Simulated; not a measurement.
Computed results, one entry a study.

**Mg4MnSn, from a guessed structure to a relaxed one**

It takes space group F-43m (No. 216, cubic). Conventional cell: a = 8.047 Å, b = 8.047 Å, c = 8.047 Å, α = 90.00°, β = 90.00°, γ = 90.00°. Nearest to Sn lie 12 Mg at 3.34 Å and 4 Mn at 3.48 Å. Nearest to Mn lie 12 Mg at 3.33 Å and 4 Sn at 3.48 Å. Mg has 6 Mg at 2.83 to 2.86 Å and 3 Mn at 3.33 Å and 3 Sn at 3.34 Å nearest. Farther neighbours are not listed.

```xyz
6
Lattice="0.0000 4.0234 4.0234 4.0234 0.0000 4.0234 4.0234 4.0234 0.0000" Properties=species:S:1:pos:R:3 pbc="T T T"
Sn    0.0000    0.0000    0.0000
Mn    6.0351    6.0351    6.0351
Mg    5.0249    5.0249    3.0219
Mg    5.0249    3.0219    5.0249
Mg    3.0219    3.0219    3.0219
Mg    3.0219    5.0249    5.0249
```

```yaml
method: DFT, PBEsol, plane-wave PAW, files of the set soft_1, scalar-relativistic, ferromagnetic start, cell and ions relaxed at zero pressure; PAW set soft_1 (and 1 further level or step)
program: unnamed code
settings_of_one_run: cutoff 420 eV, 6×6×6 k-mesh, Fermi-Dirac occupations, smearing width 0.05 eV, collinear spin, PAW set soft 1, starting moments 0 4 0 0 0 0 μB
cost: 2 runs, 41 s in all on 4 threads of AMD EPYC 7B13 (Zen 3), shared host (the runs of this entry)
notes: The run is spin-polarised, with a total moment of 3.93 μB a cell (absolute 4.62). Bands cross the Fermi level, so it is a metal or semimetal at this level.
space_group_relaxed: F-43m
conventional_cell: a = 8.047, b = 8.047, c = 8.047 Å; α = 90.0°, β = 90.0°, γ = 90.0°
volume_per_atom: 21.71 Å³ (guess 20.03)
total_moment: 3.93 μB in the cell of 6 atoms
```

Mg4MnSn relaxes to F-43m with a = 8.047, b = 8.047 and c = 8.047 Å. The guessed volume was 8 % too small.

[Logs are printed without paths, hosts, clocks, repeated set-up lines and the standing remarks that a program may print on its own settings, such as how far it seeks lower states.]

[Hosts, paths, dates, database ids (printed as entryN), source tags and the programs' standing remarks are cut or masked in the printed files.]
